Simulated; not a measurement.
Computed results, one entry a study.

```xyz
4
Lattice="2.795 0.000 0.000 -1.398 2.421 0.000 0.000 0.000 6.831" Properties=species:S:1:pos:R:3 pbc="T T T" subject="BeAlGeH (built on the sites of a database entry of CaGaGeH): relaxing the cell for a phonon run" method="DFT PBEsol, scalar-relativistic, plane waves, PAW" program="unnamed code" settings_of_one_run="cutoff 420 eV, 18×18×8 k-mesh, Methfessel-Paxton occupations, smearing width 0.2 eV" cost="4 runs, 92 s in all on 4 threads of Arm Neoverse V2, shared host (the runs of this entry)" notes="The structure was built from a prototype and need not be the compound’s stable phase. The starting cell was built on a prototype and not taken from a measurement, so the phase need not exist." space_group_after_relaxation_within_0p01_a="P3m1" lattice_constant_a="2.795 Å" lattice_constant_b="2.795 Å" lattice_constant_c="6.831 Å" volume_per_atom="11.6 Å³"
Be    0.000    1.614    0.030
Al    0.000    0.000    4.539
Ge    1.398    0.807    2.067
H     0.000    0.000    6.471
```

[Logs are printed without paths, hosts, clocks, repeated set-up lines and the standing remarks that a program may print on its own settings, such as how far it seeks lower states.]

[Hosts, paths, dates, database ids (printed as entryN), source tags and the programs' standing remarks are cut or masked in the printed files.]
